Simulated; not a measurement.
**1T-TaSSe bilayer (like faces together) in a perpendicular field**

What dipole does a perpendicular field induce in the 1T-TaSSe bilayer (like faces together)? A positive field points along +c.

Calculated with an electronic-structure code; plane-wave DFT, PBE-D3(BJ), built-in PAW.

### 1. Set-up

The cell holds 6 atoms: 2 Se, 2 Ta and 2 S. Its edges and angles: a = 3.405 Å, b = 3.405 Å, c = 51.449 Å, α = 90.0°, β = 90.0°, γ = 120.0°. Regions: layer 1: 1T-TaSSe, 3 atoms (1 Se, 1 Ta and 1 S); layer 2: 1T-TaSSe, 3 atoms (1 Se, 1 Ta and 1 S). Vacuum lies along c.

### 2. Relaxing the slab

The starting cell is a guess, so the in-plane lattice and the atoms are relaxed first, with the slab cut off from its images along the normal.

Contents of input.yaml:

```yaml
crystal:
  lattice:
    - [3.405, 0.0, 0.0]
    - [-1.7025, 2.9488164999, 0.0]
    - [0.0, 0.0, 51.4490768303]
  atoms:
    - { symbol: Se, position: [0.6666666667, 0.3333333333, 0.4003959112] }
    - { symbol: Ta, position: [0.0, 0.0, 0.4377721496], spin: 1.0 }
    - { symbol: S, position: [0.3333333333, 0.6666666667, 0.4708449579] }
    - { symbol: Se, position: [0.0, 0.0, 0.5996040888] }
    - { symbol: Ta, position: [0.3333333333, 0.6666666667, 0.5622278504], spin: 1.0 }
    - { symbol: S, position: [0.6666666667, 0.3333333333, 0.5291550421] }
  periodic: [true, true, false]
magnetization:
  spin_polarized: true
kpoints:
  mp_grid: { grid: [12, 12, 1] }
hamiltonian:
  xc: pbe
  dispersion: d3bj
scf:
  occupations: { method: fermi_dirac, width: 0.05 }
  convergence: { dr2_threshold: 1.0e-09 }
relax:
  f_tol: 0.004
  max_steps: 90
  cell: {}
output:
  write_potential: true
  write_density: true
  volumetric_format: npy
```

On the command line:

```console
$ dft run input.yaml --threads 4 --pin off --max-ram 12288MiB --backend cpu --events-out ev --progress --plain --runs-dir out
```

Numbers of over 12 decimals in the logs are rounded to 6 here.

Log:

```text
Warning: relax.cell: scf.convergence.dr2_threshold = 1e-9 eV is looser than the 1.46332500494e-10 eV advised for a relaxation that steers and ends on the stress (1e-10 eV for each atom of the cell: 6, times the square of relax.cell.stress_2d_tol = 0.05 N/m over 20.2 Å (the atoms' height at the walk's start and 5 Å past either face), 2.469e-2 GPa, over a crystal's default 0.05). What an SCF threshold leaves in a stress goes as its square root, and in the free energy as the threshold itself, and one threshold admits the most on a small cell: [figures from the program's tests cut] Set scf.convergence.dr2_threshold to 1.46332500494e-10 eV or tighter. [rest of the remark cut]
Engine: dft, x86_64-unknown-linux-gnu
Pseudopotentials: kind: paw
Pseudopotential: Se, paw, valence charge 16, recommended cutoff 420 eV (normal), Se.paw
Pseudopotential: Ta, paw, valence charge 13, recommended cutoff 420 eV (normal), Ta.paw
Pseudopotential: S, paw, valence charge 6, recommended cutoff 420 eV (normal), S.paw
Functional definition: PBE
  parameter kappa = 0.804
  parameter beta = 0.066725
  exchange = pbe_x(kappa = kappa, mu = beta*pi^2/3)
  correlation = pbe_c(beta = beta)
Crystal: 6 atoms, lattice volume = 516.586 Å³
Basis set: ecut = 420 eV, 10131 PW (Γ), exchange–correlation on 48×48×720 points (8 copies of the dense FFT grid, shifted against one another)
Bands: 44, of which v1, the nominal top of the filled ones, is band 35 counted from 1 (34 counted from 0)
Symmetry: 6 space group operations
Space group: P3m1 (ITA 156), of the structure as read, at distance tolerance 8.0e-5 Å
Magnetic group: BNS 156.49 (UNI 1279), of the structure as read, at distance tolerance 8.0e-5 Å
k-points: 19 of 144 (time reversal used)
Non-local potential: Se, projectors of the file, l = 0: 2, l = 1: 2, l = 2: 3, l = 3: 1
Non-local potential: Ta, projectors of the file, l = 0: 3, l = 1: 2, l = 2: 2, l = 3: 1
Non-local potential: S, projectors of the file, l = 0: 2, l = 1: 2, l = 2: 2
PAW form: soft (Blöchl's): semilocal exchange-correlation on the pseudo side does not see the compensation charge
PAW one-centre angular grid: Se, 590 points (default); XC on 64 Gauss nodes
PAW one-centre angular grid: Ta, 590 points (default); XC on 64 Gauss nodes
PAW one-centre angular grid: S, 110 points (default); XC on 64 Gauss nodes
Initial density: superposition of atomic densities (neutral atoms: chi_scale 0, normalization atom)
Starting moments: Σ|m| = 2 μB on 2 of 6 sites
Initial wavefunctions: pseudopotential atomic-orbital guess
Functional: x = pbe(κ = 0.804, μ = 0.219515), c = pbe(β = 0.066725)
SCF iter   1: F=—  HF=-32613.894652 eV  |F-HF|=—  |Δ(HF+E_count)|=         —  Δρ=1.24e-2 (↑1.24e-2 ↓9.28e-3)  dr2=3.62e0  dr2_m=8.01e-2  M=0.921 μB ∫|m|=1.254 μB  β_m=0.30  ethr=3.10e-3  ⟨swp⟩=13.1  Hψ=9634  notcnv=0
Mixer restart at iter 1: flushing history
preconditioner: auto → LDOS  [metal: Δε(μ)=0.003 eV  Ē_g=8.196 eV  σ=0.050 eV  W_gap=0.02  n_scr=32 (ndim 8)  ℏωp=9.5 eV  f_vac=0.724  D(μ)=3.24/eV (n_scr^D=16)]
spin=Collinear: LDOS preconditioning applied to the charge; magnetization (m = ρ↑ − ρ↓) channel mixes plain (no charge-response kernel on spin).
SCF iter   2: F=—  HF=-32613.325576 eV  |F-HF|=—  |Δ(HF+E_count)|=   5.69e-1  Δρ=8.63e-3 (↑8.63e-3 ↓6.20e-3)  dr2=1.56e0  dr2_m=4.72e-2  M=0.824 μB ∫|m|=1.158 μB  β_m=0.54  ethr=3.10e-3  ⟨swp⟩=2.6  Hψ=2605  notcnv=0  defer=84
SCF iter   3: F=—  HF=-32613.138797 eV  |F-HF|=—  |Δ(HF+E_count)|=   1.87e-1  Δρ=2.28e-3 (↑2.28e-3 ↓2.03e-3)  dr2=3.31e-2  dr2_m=9.30e-3  M=0.530 μB ∫|m|=0.824 μB  β_m=0.69  ethr=2.23e-3  ⟨swp⟩=4.1  Hψ=3406  notcnv=0  defer=84
SCF iter   4: F=—  HF=-32613.209529 eV  |F-HF|=—  |Δ(HF+E_count)|=         —  Δρ=2.09e-3 (↑2.09e-3 ↓1.66e-3)  dr2=5.37e-3  dr2_m=1.62e-2  M=0.170 μB ∫|m|=0.337 μB  β_m=0.69  ethr=4.73e-5  ⟨swp⟩=3.4  Hψ=3722  notcnv=0  defer=85
SCF iter   5: F=—  HF=-32613.212132 eV  |F-HF|=—  |Δ(HF+E_count)|=   2.60e-3  Δρ=9.71e-4 (↑8.80e-4 ↓9.71e-4)  dr2=2.41e-4  dr2_m=4.02e-3  M=0.094 μB ∫|m|=0.199 μB  β_m=0.84  ethr=7.66e-6  ⟨swp⟩=3.0  Hψ=3388  notcnv=0  defer=85
SCF iter   6: F=—  HF=-32613.215072 eV  |F-HF|=—  |Δ(HF+E_count)|=   2.94e-3  Δρ=1.87e-4 (↑1.87e-4 ↓1.63e-4)  dr2=1.05e-4  dr2_m=1.37e-4  M=0.019 μB ∫|m|=0.045 μB  β_m=0.91  ethr=3.44e-7  ⟨swp⟩=4.7  Hψ=4500  notcnv=0  defer=81
SCF iter   7: F=—  HF=-32613.215233 eV  |F-HF|=—  |Δ(HF+E_count)|=   1.61e-4  Δρ=4.33e-5 (↑4.33e-5 ↓3.93e-5)  dr2=1.77e-5  dr2_m=6.86e-6  M=0.004 μB ∫|m|=0.011 μB  β_m=0.88  ethr=1.50e-7  ⟨swp⟩=3.4  Hψ=3954  notcnv=0  defer=81
SCF iter   8: F=—  HF=-32613.215243 eV  |F-HF|=—  |Δ(HF+E_count)|=   9.42e-6  Δρ=1.01e-5 (↑8.04e-6 ↓1.01e-5)  dr2=1.26e-6  dr2_m=2.53e-7  M=0.000 μB ∫|m|=0.002 μB  β_m=0.86  ethr=2.53e-8  ⟨swp⟩=3.3  Hψ=3433  notcnv=0  defer=81
SCF iter   9: F=—  HF=-32613.215243 eV  |F-HF|=—  |Δ(HF+E_count)|=   7.02e-7  Δρ=2.72e-6 (↑2.72e-6 ↓2.54e-6)  dr2=1.11e-7  dr2_m=2.01e-8  M=0.000 μB ∫|m|=0.000 μB  β_m=0.80  ethr=1.81e-9  ⟨swp⟩=3.1  Hψ=3407  notcnv=0  defer=81
SCF iter  10: F=—  HF=-32613.215243 eV  |F-HF|=—  |Δ(HF+E_count)|=   8.55e-8  Δρ=9.77e-7 (↑8.69e-7 ↓9.77e-7)  dr2=5.65e-9  dr2_m=3.51e-9  M=-0.000 μB ∫|m|=0.000 μB  β_m=0.90  ethr=1.59e-10  ⟨swp⟩=3.7  Hψ=3667  notcnv=0  defer=81
SCF iter  11: F=—  HF=-32613.215244 eV  |F-HF|=—  |Δ(HF+E_count)|=   1.35e-8  Δρ=4.09e-7 (↑4.09e-7 ↓3.41e-7)  dr2=1.08e-9  dr2_m=5.54e-10  M=-0.000 μB ∫|m|=0.000 μB  β_m=0.92  ethr=8.07e-12  ⟨swp⟩=3.3  Hψ=3743  notcnv=0  defer=81
SCF iter  12: F=-32613.215244 eV  HF=-32613.215244 eV  |F-HF|=7.57e-10  |Δ(HF+E_count)|=   3.92e-9  Δρ=1.10e-7 (↑9.07e-8 ↓1.10e-7)  dr2=1.61e-10  dr2_m=4.21e-11  M=-0.000 μB ∫|m|=0.000 μB  ethr=1.43e-12  ⟨swp⟩=8.7  Hψ=12183  notcnv=0
WARN: the starting moments were not kept: the SCF closed with an absolute magnetisation of 4.1e-5 μB, where they sum to 2 μB in size (2 sites). That is at most 0.1 of that sum. Measured as dr2_m measures the in/out step, that magnetisation stands 1.0e-10 eV from none, at or under the dr2_threshold of 1.0e-9 eV: it is no larger than a step whose dr2_m would equal this threshold. The system may hold no moment; this SCF [...]
SCF 1 converged in 12 iterations: F = -32613.215244 eV  dr2 = 1.61e-10
  greatest PAW one-centre occupation: 1.000 electrons in one spin orbital (limit 2), on the Se atom at site 3 (counted from 0), in its partial waves of l = 2
[...]
relax step   4: F+E_penalty+E_count = -32614.37324835 eV  Δ(F+E_penalty+E_count) = -9.118e-3 eV  max|allowed force component| = 1.393e-1 eV/Å  Δτ_max = 0.1926 Å  P = -0.108 N/m  Ω = 512.026 Å³  energy of the carried Pulay correction = +1.492e-4 eV  fix = [c, alpha, beta]  reactions: c -0.000 N/m  (10 SCF iters, accepted)
[...]
relax step   5: F+E_penalty+E_count = -32614.37956878 eV  Δ(F+E_penalty+E_count) = -6.320e-3 eV  max|allowed force component| = 2.305e-2 eV/Å  Δτ_max = 0.0945 Å  P = -0.010 N/m  Ω = 512.903 Å³  energy of the carried Pulay correction = +1.204e-4 eV  fix = [c, alpha, beta]  reactions: c -0.000 N/m  (10 SCF iters, accepted)
[...]
relax step   6: F+E_penalty+E_count = -32614.38050253 eV  Δ(F+E_penalty+E_count) = -9.338e-4 eV  max|allowed force component| = 2.480e-3 eV/Å  Δτ_max = 0.0246 Å  P = -0.009 N/m  Ω = 512.808 Å³  energy of the carried Pulay correction = +1.235e-4 eV  fix = [c, alpha, beta]  reactions: c -0.000 N/m  (8 SCF iters, accepted)
Initial wavefunctions: pseudopotential atomic-orbital guess (no wavefunctions were taken with the density)
iter 1 solved again at ethr=9.32e-8 eV; its pass at ethr=3.10e-3 eV (dr2=6.52e-5 eV) is discarded
SCF iter   1: F=—  HF=-32614.380474 eV  |F-HF|=—  |Δ(HF+E_count)|=         —  Δρ=2.17e-6 (↑2.16e-6 ↓2.17e-6)  dr2=1.31e-8  dr2_m=4.71e-11  M=-0.000 μB ∫|m|=0.000 μB  β_m=0.65  ethr=9.32e-8  ⟨swp⟩=6.3  Hψ=18164  notcnv=0
eigensolver tolerance schedule: the retry pair's looser diagonalisation over-reported the residual by 4982.08 of it (diagonalisation noise at 0.18 of the residual, at the tolerance the schedule requests for it); recorded, not acted on — ethr = c·dr2/N_el stays at c = 1.0e-1
preconditioner: auto → LDOS  [metal: Δε(μ)=0.064 eV  Ē_g=8.547 eV  σ=0.050 eV  W_gap=0.30  n_scr=26 (ndim 8)  ℏωp=9.6 eV  f_vac=0.747  D(μ)=3.49/eV (n_scr^D=18)]
spin=Collinear: LDOS preconditioning applied to the charge; magnetization (m = ρ↑ − ρ↓) channel mixes plain (no charge-response kernel on spin).
SCF iter   2: F=—  HF=-32614.380356 eV  |F-HF|=—  |Δ(HF+E_count)|=   1.18e-4  Δρ=8.36e-7 (↑8.23e-7 ↓8.36e-7)  dr2=3.41e-9  dr2_m=1.77e-11  M=-0.000 μB ∫|m|=0.000 μB  β_m=0.53  ethr=1.87e-11  ⟨swp⟩=5.6  Hψ=6155  notcnv=0
SCF iter   3: F=—  HF=-32614.380356 eV  |F-HF|=—  |Δ(HF+E_count)|=   3.21e-9  Δρ=3.92e-7 (↑3.81e-7 ↓3.92e-7)  dr2=3.85e-10  dr2_m=1.07e-11  M=-0.000 μB ∫|m|=0.000 μB  β_m=0.68  ethr=4.88e-12  ⟨swp⟩=3.7  Hψ=3502  notcnv=0
SCF iter   4: F=-32614.380356 eV  HF=-32614.380356 eV  |F-HF|=2.40e-10  |Δ(HF+E_count)|=   1.55e-9  Δρ=3.73e-8 (↑3.73e-8 ↓3.30e-8)  dr2=6.25e-12  dr2_m=1.61e-12  M=-0.000 μB ∫|m|=0.000 μB  ethr=1.00e-12  ⟨swp⟩=13.0  Hψ=12937  notcnv=0
the starting moments were not kept: the SCF closed with an absolute magnetisation of 8.0e-6 μB, where they sum to 2 μB in size (2 sites). That is at most 0.1 of that sum. Measured as dr2_m measures the in/out step, that magnetisation stands 3.9e-12 eV from none, at or under the dr2_threshold of 1.0e-9 eV: it is no larger than a step whose dr2_m would equal this threshold.
SCF 7 converged in 4 iterations: F = -32614.380356 eV  dr2 = 6.25e-12
relax step   7: F+E_penalty+E_count = -32614.38035603 eV  Δ(F+E_penalty+E_count) = +1.465e-4 eV  max|allowed force component| = 2.447e-3 eV/Å  Δτ_max = 0.0000 Å  P = -0.006 N/m  Ω = 512.808 Å³  fix = [c, alpha, beta]  reactions: c -0.000 N/m  stress off target by 5.57e-3 N/m on what of the cell is left free  SCF on the basis re-selected at this cell (its energy is not comparable with the rows above)  (4 SCF iters)
basis re-selected at this cell: Δ(F+E_penalty+E_count) = +1.465e-4 eV, ΔP = +0.003 N/m vs the last step (what re-selecting the basis moved, of the pressure what is left beyond the Pulay correction that the steps carried, after the strain that the cell walked since its last selection, with what the two solves' SCF thresholds leave and, on support functions, any second-order correction that the steps lacked; it is no m [...]
WARN: The output density's exchange-correlation potential varies sharply where the density is thin. Do not read a vacuum level from v_tot or v_xc, or from such a field of the output density. On a cell that repeats whose density bears no net charge and no dipole along the vacuum's axis use v_es (v_loc + v_h of the components); under efield.dipole_correction with no amplitude use v_es + v_field, which holds any externa [...]
SCF converged after 4 iterations
Magnetization: -0.0000 μB (35.0000 up, 35.0000 down)
Absolute magnetization: 0.0000 μB (∫|ρ↑−ρ↓|, with the PAW one-centre terms)
Spin contamination: 0.0000 ħ² per cell (⟨S²⟩ above its minimum at these occupations)
Per-site moments (μB) at R_I (Å): [(3.2532575976299355e-7, 1.071773), (-1.698314321836804e-6, 1.017215), (-2.7600859877816962e-9, 1.017215), (2.8597150436320234e-7, 1.071704), (-1.7125880993225667e-6, 1.017685), (-5.096103438306307e-9, 1.017685)]
Free energy (F): -32614.380356 eV
Harris-Foulkes:  -32614.380356 eV  (|F-HF|=2.40e-10)
Internal energy: -32614.352021 eV  (E = F + TS)
E sigma→0 (E₀):  -32614.366188 eV
Entropy (-TS):   -0.028335 eV (-4.723 meV/atom)
Fermi energy:    -4.608639 eV
--- Per-component energies (eV) ---
  E_band       = -2177.614646
  E_kinetic    = 1184.340137
  E_local      = -392778.252051  (includes V_loc(G=0)·N_el)
  E_nonlocal   = -1106.171078
  E_hartree    = 195550.745946
  E_xc         = -841.058372
  E_vxc        = -781.293655  (∫ρ·V_xc dr)
  E_paw        = -21816.179034  (= ΣΔE_a)
  E_vpaw       = 202.270800  (= ΣTr[D̂ρ^β])
  E_aug_tail   = -0.000867  (compensation charges beyond the density's cutoff)
  E_ewald      = 187194.401804
  E_disp       = -2.178508  (pairwise vdW)
  E_smearing   = -0.028335  (= −TS)
  E_closure    = -0.000000  (closes the sum)
  Σ components = -32614.380356   (vs F -32614.380356, Δ=0.00e0)
--- Forces (eV/Å), atoms counted from 1 ---
  atom   1  Se    -0.00000000     0.00000000     0.00213242
  atom   2  Ta     0.00000000    -0.00000000     0.00239581
  atom   3  S      0.00000000     0.00000000    -0.00075996
  atom   4  Se    -0.00000000     0.00000000    -0.00244723
  atom   5  Ta     0.00000000    -0.00000000    -0.00196392
  atom   6  S      0.00000000    -0.00000000     0.00064298
  max |Σ_I F_I| component: 1.02e-7 eV/Å
--- 2D stress c σ (N/m, compression-positive) ---
       -0.005575       0.000000      -0.000000
       -0.000000      -0.005575       0.000000
       -0.000000       0.000000      -0.000000
  P = ½ c Tr σ = -0.0056 N/m
--- Band table (eV; the first three rows and the last of 38) ---
  k-point 0 ↑: bands = [... 31 lower, -4.9112, -4.8209, -4.8209, -4.5557, -4.4324, -4.4324, -4.4134, -4.4134, ... 5 higher]
  k-point 1 ↑: bands = [... 31 lower, -5.7623, -5.4066, -5.3273, -4.5661, -4.3572, -3.9840, -3.9321, -3.8859, ... 5 higher]
  k-point 2 ↑: bands = [... 31 lower, -6.4154, -5.9366, -5.8638, -4.7723, -4.6591, -3.6162, -3.3707, -3.3110, ... 5 higher]
  k-point 18 ↓: bands = [... 31 lower, -8.0874, -8.0725, -7.7750, -3.2654, -3.2115, -3.1926, -3.0743, -3.0477, ... 5 higher]
  the weakly bound empty levels are not read free of the cell's end (no_gap_told)
--- Relaxed structure (6 steps of the walk, 6 accepted, 1 SCFs on fresh bases) ---
  F+E_penalty+E_count = -32614.38035603 eV   max|allowed force component| = 2.447e-3 eV/Å   (the final SCF, on the basis selected at the relaxed cell)
  cell:  # Å, volume = 512.8079 Å³
    - [3.392526, 0.0, 0]
    - [-1.696263, 2.938014, 0]
    - [0, 0, 51.4490768303]
  atoms:
    - { symbol: Se, position: [0.666667, 0.333333, 0.410360] }
    - { symbol: Ta, position: [1.1175710007731545e-17, 0, 0.443542] }
    - { symbol: S, position: [0.333333, 0.666667, 0.472662] }
    - { symbol: Se, position: [-1.9283570863545267e-17, 0, 0.589649] }
    - { symbol: Ta, position: [0.333333, 0.666667, 0.556472] }
    - { symbol: S, position: [0.666667, 0.333333, 0.527316] }
```

The job ended after 2.1 min (4 threads of Intel Xeon Platinum 8375C at 2.90GHz (Ice Lake), shared host; peak memory 1.4 GiB; 8.2 min of CPU time).

Relaxation path:

```
step  energy less that of the first step (eV)  largest force component (eV/Å)  volume (Å³)
   1                                   0.0000                          2.4429       516.59
   2                                  -1.0869                          0.3745       508.90
   3                                  -1.1489                          0.0782       512.21
   4                                  -1.1580                          0.1393       512.03
   5                                  -1.1643                          0.0230       512.90
   6                                  -1.1653                          0.0025       512.81
  7*                                  -1.1651                          0.0024       512.81
```

Relaxation steps marked * repeat the geometry before them on a plane-wave basis chosen anew for their cell, so energy and pressure can jump there.

Forces are held to the 6 operations that the run works with; a distortion that breaks them can't arise in this run.

```
cell as run  before  after  change
      a (Å)   3.405  3.393  -0.4 %
      b (Å)   3.405  3.393  -0.4 %
```

The atoms that moved most (Å, along periodic axes as changes of fractional coordinates times the final cell, across vacuum about the mean position):

```
atom     dx     dy      dz  length
 Se1  0.000  0.000   0.513   0.513
 Se4  0.000  0.000  -0.512   0.512
 Ta2  0.000  0.000   0.297   0.297
 Ta5  0.000  0.000  -0.296   0.296
  S6  0.000  0.000  -0.095   0.095
  S3  0.000  0.000   0.093   0.093
```

Final coordinates:

```xyz
6
Lattice="3.3925 0.0000 0.0000 -1.6963 2.9380 0.0000 0.0000 0.0000 51.4491" Properties=species:S:1:pos:R:3
Se    1.6963    0.9793   21.1126
Ta    0.0000    0.0000   22.8198
S     0.0000    1.9587   24.3180
Se    0.0000    0.0000   30.3369
Ta    0.0000    1.9587   28.6300
S     1.6963    0.9793   27.1299
```

Numbers from this step:

| Quantity | Value |
| --- | --- |
| energy at zero smearing | -32614.3662 eV |

The lattice constant a goes from 3.405 to 3.393 Å.

(Continued in part 2 of 4.)

[Logs are printed without paths, hosts, clocks, repeated set-up lines and the standing remarks that a program may print on its own settings, such as how far it seeks lower states.]

[Hosts, paths, dates, database ids (printed as entryN), source tags and the programs' standing remarks are cut or masked in the printed files.]

[Maps of the electrostatic potential energy from the program leave out the sawtooth potential of an applied field or a dipole correction, so their vacuum need not be flat; planar profiles and work functions include it.]
